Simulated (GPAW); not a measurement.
# bithiophene-5,5'-dithiol between two Ir chains: a series of junctions, part 2 of 4

Aim: how the conductance and the thermopower change along a series of junctions, bithiophene-5,5'-dithiol between two Ir chains.

GPAW 26.7.0; GPAW LCAO, PAW setups; Landauer transmission from Green's functions with principal layers (ASE), zero bias.

So far, conductance (G₀): step 2 (junction, box 15.2 × 9 Å, twist 0 degrees) 0.793; step 3 (another cell, twist 15 degrees) 0.797.

**4. Junction, box 15.1 × 9 Å: twist = 30**

The cell differs from the one that the last finished run ended in (a 15.185 → 15.061 Å; other edges change by under 0.2 %).

File run.py:

```python
import json
import numpy as np
from ase import Atoms
from ase.transport.calculators import TransportCalculator
from gpaw import GPAW, FermiDirac
from gpaw.lcao.tools import get_lcao_hamiltonian
from scipy.linalg import eigh

# The junction with lead layers at both ends, along the third cell vector
device = Atoms(
    ['Ir', 'Ir', 'Ir', 'Ir', 'Ir', 'Ir', 'Ir', 'S', 'H', 'C', 'C', 'C', 'H', 'S', 'C', 'C', 'H', 'C', 'S', 'C', 'C', 'H', 'S', 'Ir', 'Ir', 'Ir', 'Ir', 'Ir', 'Ir', 'Ir'],
    positions=[
        [7.53063, 4.50000, 1.15000],
        [7.53063, 4.50000, 3.45000],
        [7.53063, 4.50000, 5.75000],
        [7.53063, 4.50000, 8.05000],
        [7.53063, 4.50000, 10.35000],
        [7.53063, 4.50000, 12.65000],
        [7.53063, 4.50000, 14.95000],
        [7.04900, 4.93311, 17.26094],
        [9.93948, 3.95322, 17.55866],
        [9.47559, 4.26958, 18.48473],
        [8.18838, 4.74320, 18.58013],
        [10.13092, 4.24365, 19.75337],
        [11.15072, 3.90229, 19.88508],
        [7.78192, 5.14980, 20.18368],
        [9.32924, 4.69797, 20.78818],
        [9.65954, 4.81050, 22.19641],
        [11.81127, 5.18412, 22.20105],
        [10.89884, 5.04805, 22.76948],
        [8.46062, 4.65051, 23.42274],
        [10.85549, 5.09644, 24.19562],
        [9.58473, 4.89478, 24.67738],
        [11.71884, 5.27101, 24.82649],
        [9.11678, 4.87973, 26.36494],
        [7.53063, 4.50000, 28.12561],
        [7.53063, 4.50000, 30.42561],
        [7.53063, 4.50000, 32.72561],
        [7.53063, 4.50000, 35.02561],
        [7.53063, 4.50000, 37.32561],
        [7.53063, 4.50000, 39.62561],
        [7.53063, 4.50000, 41.92561]],
    cell=[[15.06127, 0.0, 0.0], [0.0, 9.0, 0.0], [0.0, 0.0, 43.07561]],
    pbc=True)

# One principal layer of the lead: the first 5 atoms of the device
lead = Atoms(
    ['Ir', 'Ir', 'Ir', 'Ir', 'Ir'],
    positions=[
        [7.53063, 4.50000, 1.15000],
        [7.53063, 4.50000, 3.45000],
        [7.53063, 4.50000, 5.75000],
        [7.53063, 4.50000, 8.05000],
        [7.53063, 4.50000, 10.35000]],
    cell=[[15.06127, 0.0, 0.0], [0.0, 9.0, 0.0], [0.0, 0.0, 11.5]],
    pbc=True)

settings = dict(mode='lcao', basis='dzp', xc='PBE', h=0.2,
                occupations=FermiDirac(0.1), maxiter=250,
                mixer=dict(beta=0.1, nmaxold=8, weight=100.0),
                convergence=dict(density=0.0001))
energies = np.arange(-2, 2 + 1e-9, 0.05)
eta = 0.0001
n1, n2 = 1, 1
# k and -k transmit alike, so half of the mesh across the current serves
mesh = [(i, j) for i in range(n1) for j in range(n2) if (i, j) <= (-i % n1, -j % n2)]
weights = np.array([1 if (i, j) == (-i % n1, -j % n2) else 2 for i, j in mesh]) / (n1 * n2)


def ground_state(atoms, size, txt):
    atoms.calc = GPAW(kpts={'size': size, 'gamma': True}, symmetry={'tolerance': 1e-3}, txt=txt, **settings)
    atoms.get_potential_energy()
    return atoms.calc.get_fermi_level()


def blocks(atoms, fermi, points, nz, cells):
    """H - E_F S and S between cell 0 and the cells above it, at each point across the current."""
    kz = np.arange(nz) / nz
    calc = atoms.calc.fixed_density(kpts=[(*k, z) for k in points for z in kz], symmetry='off', txt=None)
    H, S = get_lcao_hamiltonian(calc)
    H = (H - fermi * S).reshape(len(H), len(points), nz, *S.shape[1:])
    S = S.reshape(H.shape[1:])
    phases = [np.exp(-2j * np.pi * kz * R) / nz for R in cells]
    return [(np.einsum('skzij,z->ksij', H, p), np.einsum('kzij,z->kij', S, p)) for p in phases]


def pair(a, b):
    return np.block([[a, b], [b.T.conj(), a]])


def count_channels(h, s, cells, nk=240):
    """Half the number of times that the lead's bands cross each energy, unfolded to its shortest repeat."""
    b = len(h) // cells
    bands = []
    for k in (np.arange(nk + 1) + 0.5) / nk:
        hk, sk = h[:b, :b].copy(), s[:b, :b].copy()
        for R in range(1, cells):
            phase, block = np.exp(2j * np.pi * k * R), slice(R * b, (R + 1) * b)
            hk += h[:b, block] * phase + (h[:b, block] * phase).T.conj()
            sk += s[:b, block] * phase + (s[:b, block] * phase).T.conj()
        w, u = eigh(sk)
        x = u[:, w > 1e-5] / w[w > 1e-5]**0.5  # drop near-dependent combinations
        bands.append(np.r_[eigh(x.T.conj() @ hk @ x, eigvals_only=True), [1e9] * (w <= 1e-5).sum()])
    below = np.array(bands)[:, :, None] < energies
    return (below[1:] != below[:-1]).sum((0, 1)) / 2


fermi_lead = ground_state(lead, (1, 1, 10), 'lead.txt')
fermi_device = ground_state(device, (1, 1, 2), 'device.txt')
T, channels, eigen, tail, misfit, shifts = [], [], [], 0.0, 0.0, []
for first in range(0, len(mesh), 123):
    points = [(i / n1, j / n2) for i, j in mesh[first:first + 123]]
    (H0k, S0k), (H1k, S1k), (H2k, _) = blocks(lead, fermi_lead, points, 5, range(3))
    [(Hk, Sk)] = blocks(device, fermi_device, points, 2, [0])
    tail = max(tail, abs(H2k).max())
    for H0, S0, H1, S1, H, S in zip(H0k, S0k, H1k, S1k, Hk, Sk):
        n = len(S0)
        # Shift the lead onto the potential of the device's first layer
        shift = ((H[:, 0, 0] - H0[:, 0, 0]) / S0[0, 0]).real.mean()
        shifts.append(shift)
        misfit = max(misfit, abs(H[:, :n, :n] - H0 - shift * S0).max())
        Tk, Ck, Ek = [], [], []
        for s in range(len(H)):
            t = s % len(H0)  # a lead without moments serves both spins
            h1, s1 = pair(H0[t] + shift * S0, H1[t] + shift * S1), pair(S0, S1)
            leads = dict(h1=h1, s1=s1, energies=energies, eta=eta, eta1=eta, eta2=eta)
            calc = TransportCalculator(h=H[s], s=S, eigenchannels=3, **leads)
            Tk.append(calc.get_transmission())
            Ek.append(np.sort(calc.eigenchannels_ne, axis=0)[::-1])
            Ck.append(count_channels(h1, s1, 10))
        T.append(Tk)
        channels.append(Ck)
        eigen.append(Ek)
T, channels = np.array(T), np.array(channels)
mean, open_channels = np.einsum('kse,k->se', T, weights), np.einsum('kse,k->se', channels, weights)

print(f'basis functions: device {len(S)}, principal layer {n}')
print(f'Fermi level: lead {fermi_lead:.4f} eV, device {fermi_device:.4f} eV; lead shifted by {np.mean(shifts):.4f} eV')
print(f'largest coupling past the next layer {tail:.2e} eV, largest misfit of the first layer {misfit:.3f} eV')
print('  E-E_F (eV)   ' + 'T (one spin)  channels')
for e, t, c in zip(energies, mean.T, open_channels.T):
    print(f'{e:10.3f}  ', *[f'{x:11.4e}' for x in t], *[f'{x:9.4f}' for x in c])

kT = 8.617333e-5 * 300
fine = np.linspace(energies[0], energies[-1], 4001)
both = np.exp(np.interp(fine, energies, np.log(np.maximum(mean.sum(0) * 2 / len(mean), 1e-30))))
fermi = lambda mu: 1 / (1 + np.exp(np.clip((fine - mu) / kT, -200, 200)))
slope = fermi(0) * (1 - fermi(0)) / kT
G = np.trapezoid(both * slope, fine) / 2
seebeck = -np.trapezoid(both * slope * fine, fine) / (2 * G * 300) * 1e6
print(f'conductance at 300 K: {G:.5g} G0 a cell; thermopower {seebeck:.4g} uV/K')
bias = [0.1, 0.2, 0.5, 1.0, 1.5, 2.0]
current = [38.74 * np.trapezoid(both * (fermi(V / 2) - fermi(-V / 2)), fine) for V in bias]
for V, I in zip(bias, current):
    print(f'current from the zero-bias T(E) at {V} V: {I:.5g} uA')
zero = abs(energies).argmin()
json.dump(dict(energies=energies.tolist(), T=mean.tolist(), channels=open_channels.tolist(), G=G, seebeck=seebeck,
               bias=bias, current=current, tail=tail, misfit=misfit, shift=np.mean(shifts), n_device=len(S), n_lead=n,
               fermi=[fermi_lead, fermi_device], energy=device.get_potential_energy(),
               moments=device.get_magnetic_moments().tolist(), mesh=mesh, weights=weights.tolist(),
               T_k=T[:, :, zero].tolist(), eigen=np.array(eigen[0]).tolist()), open('result.json', 'w'))
```

Command:

```console
> OMP_NUM_THREADS=1 OPENBLAS_NUM_THREADS=1 python run.py
```

Output:

```text
basis functions: device 554, principal layer 135
Fermi level: lead -4.4904 eV, device -4.2059 eV; lead shifted by -0.0161 eV
largest coupling past the next layer 1.48e-06 eV, largest misfit of the first layer 0.176 eV
  E-E_F (eV)   T (one spin)  [channel counts left out]
    -2.000    1.9533e-01
    -1.950    1.2511e-01
    -1.900    4.0414e-01
[...]
1.950    9.5820e-06
     2.000    9.3912e-06
conductance at 300 K: 0.78654 G0 a cell; thermopower -8.254 uV/K
current from the zero-bias T(E) at 0.1 V: 6.1013 uA
current from the zero-bias T(E) at 0.2 V: 12.188 uA
current from the zero-bias T(E) at 0.5 V: 27.028 uA
current from the zero-bias T(E) at 1.0 V: 44.591 uA
current from the zero-bias T(E) at 1.5 V: 63.292 uA
current from the zero-bias T(E) at 2.0 V: 81.413 uA
```

Wall time 5 min (1 thread of AMD EPYC 9R14 (Zen 4), shared host); peak memory 2.2 GiB.

One spin. The transmission, zone mean by energy, zero at the Fermi level:

```csv
energy (eV),"transmission, zone mean"
-2.000,0.195
-1.800,0.407
-1.600,0.730
-1.450,0.996
-1.400,0.940
-1.200,0.808
-1.000,0.842
-0.800,0.958
-0.750,0.970
-0.600,0.906
-0.400,0.758
-0.200,0.598
0.000,0.786
0.100,0.963
0.200,0.527
0.400,0.133
0.600,0.0530
0.800,0.0285
1.000,0.0189
1.200,0.0148
1.400,0.0127
1.600,0.0113
1.800,0.00791
2.000,9.4e-6
```

The conductance, 0.787 G₀, lies 1.3 % below that of the member before.

**5. Member of the series, box 14.9 × 9 Å: twist = 45**

System of this step: bithiophene-5,5'-dithiol between two Ir chains, rings twisted by 45 degrees. The cell holds 30 atoms: 14 Ir, 4 S, 4 H and 8 C. Its edges and angles: a = 14.902 Å, b = 9.000 Å, c = 43.093 Å, α = 90.0°, β = 90.0°, γ = 90.0°. Regions: left lead, 7 atoms (7 Ir); channel, 16 atoms (4 S, 4 H and 8 C); right lead, 7 atoms (7 Ir). Vacuum lies along a and b. The structure is stacked along c, and the current runs across the ab planes.

run.py, as its differences from that of step 4:

```diff
@@ -10,35 +10,35 @@
 device = Atoms(
-    ['Ir', 'Ir', 'Ir', 'Ir', 'Ir', 'Ir', 'Ir', 'S', 'H', 'C', 'C', 'C', 'H', 'S', 'C', 'C', 'H', 'C', 'S', 'C', 'C', 'H', 'S', 'Ir', 'Ir', 'Ir', 'Ir', 'Ir', 'Ir', 'Ir'],
+    ['Ir', 'Ir', 'Ir', 'Ir', 'Ir', 'Ir', 'Ir', 'S', 'H', 'C', 'C', 'C', 'H', 'S', 'C', 'H', 'C', 'C', 'S', 'C', 'C', 'H', 'S', 'Ir', 'Ir', 'Ir', 'Ir', 'Ir', 'Ir', 'Ir'],
     positions=[
-        [7.53063, 4.50000, 1.15000],
-        [7.53063, 4.50000, 3.45000],
-        [7.53063, 4.50000, 5.75000],
-        [7.53063, 4.50000, 8.05000],
-        [7.53063, 4.50000, 10.35000],
-        [7.53063, 4.50000, 12.65000],
-        [7.53063, 4.50000, 14.95000],
-        [7.04900, 4.93311, 17.26094],
-        [9.93948, 3.95322, 17.55866],
-        [9.47559, 4.26958, 18.48473],
-        [8.18838, 4.74320, 18.58013],
-        [10.13092, 4.24365, 19.75337],
-        [11.15072, 3.90229, 19.88508],
-        [7.78192, 5.14980, 20.18368],
-        [9.32924, 4.69797, 20.78818],
-        [9.65954, 4.81050, 22.19641],
-        [11.81127, 5.18412, 22.20105],
-        [10.89884, 5.04805, 22.76948],
-        [8.46062, 4.65051, 23.42274],
-        [10.85549, 5.09644, 24.19562],
-        [9.58473, 4.89478, 24.67738],
-        [11.71884, 5.27101, 24.82649],
-        [9.11678, 4.87973, 26.36494],
-        [7.53063, 4.50000, 28.12561],
-        [7.53063, 4.50000, 30.42561],
-        [7.53063, 4.50000, 32.72561],
-        [7.53063, 4.50000, 35.02561],
-        [7.53063, 4.50000, 37.32561],
-        [7.53063, 4.50000, 39.62561],
-        [7.53063, 4.50000, 41.92561]],
-    cell=[[15.06127, 0.0, 0.0], [0.0, 9.0, 0.0], [0.0, 0.0, 43.07561]],
+        [7.45078, 4.50000, 1.15000],
+        [7.45078, 4.50000, 3.45000],
+        [7.45078, 4.50000, 5.75000],
+        [7.45078, 4.50000, 8.05000],
+        [7.45078, 4.50000, 10.35000],
+        [7.45078, 4.50000, 12.65000],
+        [7.45078, 4.50000, 14.95000],
+        [7.03901, 5.14342, 17.22518],
+        [9.68568, 3.65884, 17.66660],
+        [9.28132, 4.12835, 18.55482],
+        [8.10746, 4.84361, 18.58277],
+        [9.90654, 4.07700, 19.83781],
+        [10.84088, 3.55955, 20.01981],
+        [7.76976, 5.44310, 20.14113],
+        [9.19590, 4.75408, 20.81580],
+        [11.65156, 5.41675, 22.20272],
+        [9.52712, 4.91077, 22.21958],
+        [10.75279, 5.23421, 22.77980],
+        [8.34788, 4.69783, 23.45689],
+        [10.71517, 5.30408, 24.20521],
+        [9.46229, 5.03246, 24.69927],
+        [11.56986, 5.54241, 24.82694],
+        [9.00641, 5.01720, 26.39014],
+        [7.45078, 4.50000, 28.14299],
+        [7.45078, 4.50000, 30.44299],
+        [7.45078, 4.50000, 32.74299],
+        [7.45078, 4.50000, 35.04299],
+        [7.45078, 4.50000, 37.34299],
+        [7.45078, 4.50000, 39.64299],
+        [7.45078, 4.50000, 41.94299]],
+    cell=[[14.90156, 0.0, 0.0], [0.0, 9.0, 0.0], [0.0, 0.0, 43.09299]],
     pbc=True)
@@ -49,8 +49,8 @@
     positions=[
-        [7.53063, 4.50000, 1.15000],
-        [7.53063, 4.50000, 3.45000],
-        [7.53063, 4.50000, 5.75000],
-        [7.53063, 4.50000, 8.05000],
-        [7.53063, 4.50000, 10.35000]],
-    cell=[[15.06127, 0.0, 0.0], [0.0, 9.0, 0.0], [0.0, 0.0, 11.5]],
+        [7.45078, 4.50000, 1.15000],
+        [7.45078, 4.50000, 3.45000],
+        [7.45078, 4.50000, 5.75000],
+        [7.45078, 4.50000, 8.05000],
+        [7.45078, 4.50000, 10.35000]],
+    cell=[[14.90156, 0.0, 0.0], [0.0, 9.0, 0.0], [0.0, 0.0, 11.5]],
     pbc=True)
```

Output:

```text
basis functions: device 554, principal layer 135
Fermi level: lead -4.4807 eV, device -4.2084 eV; lead shifted by -0.0155 eV
largest coupling past the next layer 1.48e-06 eV, largest misfit of the first layer 0.183 eV
  E-E_F (eV)   T (one spin)  [channel counts left out]
    -2.000    1.6961e-01
    -1.950    1.3896e-01
    -1.900    2.6599e-01
[...]
1.950    4.2464e-05
     2.000    4.3062e-05
conductance at 300 K: 0.72658 G0 a cell; thermopower -10.46 uV/K
current from the zero-bias T(E) at 0.1 V: 5.6279 uA
current from the zero-bias T(E) at 0.2 V: 11.174 uA
current from the zero-bias T(E) at 0.5 V: 23.6 uA
current from the zero-bias T(E) at 1.0 V: 37.722 uA
current from the zero-bias T(E) at 1.5 V: 54.012 uA
current from the zero-bias T(E) at 2.0 V: 71.457 uA
```

Run time: 5.5 min. Hardware: 1 thread; peak memory 2.2 GiB.

The conductance, 0.727 G₀, lies 7.6 % below that of the member before.

**6. Junction, box 14.8 × 9.3 Å: twist = 60**

System of this step: bithiophene-5,5'-dithiol between two Ir chains, rings twisted by 60 degrees. The cell holds 30 atoms: 14 Ir, 4 S, 4 H and 8 C. Its edges and angles: a = 14.810 Å, b = 9.292 Å, c = 43.116 Å, α = 90.0°, β = 90.0°, γ = 90.0°. Regions: left lead, 7 atoms (7 Ir); channel, 16 atoms (4 S, 4 H and 8 C); right lead, 7 atoms (7 Ir). Vacuum lies along a and b. The structure is stacked along c, and the current runs across the ab planes.

run.py, as its differences from that of step 5:

```diff
@@ -10,35 +10,35 @@
 device = Atoms(
-    ['Ir', 'Ir', 'Ir', 'Ir', 'Ir', 'Ir', 'Ir', 'S', 'H', 'C', 'C', 'C', 'H', 'S', 'C', 'H', 'C', 'C', 'S', 'C', 'C', 'H', 'S', 'Ir', 'Ir', 'Ir', 'Ir', 'Ir', 'Ir', 'Ir'],
+    ['Ir', 'Ir', 'Ir', 'Ir', 'Ir', 'Ir', 'Ir', 'S', 'H', 'C', 'C', 'C', 'S', 'H', 'C', 'H', 'C', 'C', 'S', 'C', 'C', 'H', 'S', 'Ir', 'Ir', 'Ir', 'Ir', 'Ir', 'Ir', 'Ir'],
     positions=[
-        [7.45078, 4.50000, 1.15000],
-        [7.45078, 4.50000, 3.45000],
-        [7.45078, 4.50000, 5.75000],
-        [7.45078, 4.50000, 8.05000],
-        [7.45078, 4.50000, 10.35000],
-        [7.45078, 4.50000, 12.65000],
-        [7.45078, 4.50000, 14.95000],
-        [7.03901, 5.14342, 17.22518],
-        [9.68568, 3.65884, 17.66660],
-        [9.28132, 4.12835, 18.55482],
-        [8.10746, 4.84361, 18.58277],
-        [9.90654, 4.07700, 19.83781],
-        [10.84088, 3.55955, 20.01981],
-        [7.76976, 5.44310, 20.14113],
-        [9.19590, 4.75408, 20.81580],
-        [11.65156, 5.41675, 22.20272],
-        [9.52712, 4.91077, 22.21958],
-        [10.75279, 5.23421, 22.77980],
-        [8.34788, 4.69783, 23.45689],
-        [10.71517, 5.30408, 24.20521],
-        [9.46229, 5.03246, 24.69927],
-        [11.56986, 5.54241, 24.82694],
-        [9.00641, 5.01720, 26.39014],
-        [7.45078, 4.50000, 28.14299],
-        [7.45078, 4.50000, 30.44299],
-        [7.45078, 4.50000, 32.74299],
-        [7.45078, 4.50000, 35.04299],
-        [7.45078, 4.50000, 37.34299],
-        [7.45078, 4.50000, 39.64299],
-        [7.45078, 4.50000, 41.94299]],
-    cell=[[14.90156, 0.0, 0.0], [0.0, 9.0, 0.0], [0.0, 0.0, 43.09299]],
+        [7.40509, 4.64583, 1.15000],
+        [7.40509, 4.64583, 3.45000],
+        [7.40509, 4.64583, 5.75000],
+        [7.40509, 4.64583, 8.05000],
+        [7.40509, 4.64583, 10.35000],
+        [7.40509, 4.64583, 12.65000],
+        [7.40509, 4.64583, 14.95000],
+        [7.14002, 5.49304, 17.17979],
+        [9.33840, 3.44797, 17.80309],
+        [8.08741, 5.04664, 18.58610],
+        [9.05108, 4.06767, 18.64350],
+        [9.63028, 3.96355, 19.94476],
+        [7.88893, 5.82673, 20.08742],
+        [10.40769, 3.25000, 20.19042],
+        [9.09570, 4.86520, 20.85095],
+        [11.56017, 5.56211, 22.20508],
+        [9.43933, 5.04284, 22.24924],
+        [10.66817, 5.38161, 22.79321],
+        [8.27341, 4.83901, 23.50063],
+        [10.64375, 5.47037, 24.21786],
+        [9.39746, 5.19741, 24.72759],
+        [11.50279, 5.72249, 24.82806],
+        [8.95791, 5.20197, 26.42284],
+        [7.40509, 4.64583, 28.16624],
+        [7.40509, 4.64583, 30.46624],
+        [7.40509, 4.64583, 32.76624],
+        [7.40509, 4.64583, 35.06624],
+        [7.40509, 4.64583, 37.36624],
+        [7.40509, 4.64583, 39.66624],
+        [7.40509, 4.64583, 41.96624]],
+    cell=[[14.81017, 0.0, 0.0], [0.0, 9.29166, 0.0], [0.0, 0.0, 43.11624]],
     pbc=True)
@@ -49,8 +49,8 @@
     positions=[
-        [7.45078, 4.50000, 1.15000],
-        [7.45078, 4.50000, 3.45000],
-        [7.45078, 4.50000, 5.75000],
-        [7.45078, 4.50000, 8.05000],
-        [7.45078, 4.50000, 10.35000]],
-    cell=[[14.90156, 0.0, 0.0], [0.0, 9.0, 0.0], [0.0, 0.0, 11.5]],
+        [7.40509, 4.64583, 1.15000],
+        [7.40509, 4.64583, 3.45000],
+        [7.40509, 4.64583, 5.75000],
+        [7.40509, 4.64583, 8.05000],
+        [7.40509, 4.64583, 10.35000]],
+    cell=[[14.81017, 0.0, 0.0], [0.0, 9.29166, 0.0], [0.0, 0.0, 11.5]],
     pbc=True)
```

Output:

```text
basis functions: device 554, principal layer 135
Fermi level: lead -4.5031 eV, device -4.2470 eV; lead shifted by -0.0135 eV
largest coupling past the next layer 1.48e-06 eV, largest misfit of the first layer 0.182 eV
  E-E_F (eV)   T (one spin)  [channel counts left out]
    -2.000    1.0742e-01
    -1.950    5.1659e-02
    -1.900    1.8182e-01
[...]
1.950    1.0796e-04
     2.000    1.0591e-04
conductance at 300 K: 0.56162 G0 a cell; thermopower -13.44 uV/K
current from the zero-bias T(E) at 0.1 V: 4.3389 uA
current from the zero-bias T(E) at 0.2 V: 8.5275 uA
current from the zero-bias T(E) at 0.5 V: 16.94 uA
current from the zero-bias T(E) at 1.0 V: 26.289 uA
current from the zero-bias T(E) at 1.5 V: 38.178 uA
current from the zero-bias T(E) at 2.0 V: 52.764 uA
```

It took 5.2 min on 1 thread; peak memory 2.4 GiB.

One spin. Transmission, zone mean against energy, zero at the Fermi level:

energy (eV), transmission, zone mean and a bar:
```
    -2.00      0.107 ###
    -1.85      0.189 ######
    -1.70      0.197 ######
    -1.60      0.262 ########
    -1.45      0.535 #################
    -1.35      0.942 ##############################
    -1.30      0.795 #########################
    -1.15      0.731 #######################
    -1.05      0.773 #########################
    -0.90      0.755 ########################
    -0.75      0.711 #######################
    -0.60      0.563 ##################
    -0.50      0.490 ################
    -0.35      0.395 #############
    -0.20      0.342 ###########
    -0.05      0.497 ################
     0.00      0.568 ##################
     0.05      0.620 ####################
     0.10      0.741 ########################
     0.20      0.213 #######
     0.35      0.063 ##
     0.50      0.028 #
     0.60      0.019 #
     0.75      0.011 
     0.90      0.007 
     1.05      0.006 
     1.15      0.005 
     1.30      0.004 
     1.45      0.004 
     1.60      0.004 
     1.70      0.003 
     1.85      0.002 
     2.00      0.000
```

The conductance, 0.562 G₀, lies 23 % below that of the member before.

(Continued in part 3 of 4.)

[Logs are printed without paths, hosts, clocks, repeated set-up lines and the standing remarks that a program may print on its own settings, such as how far it seeks lower states.]

[Hosts, paths, dates, database ids (printed as entryN), source tags and the programs' standing remarks are cut or masked in the printed files.]
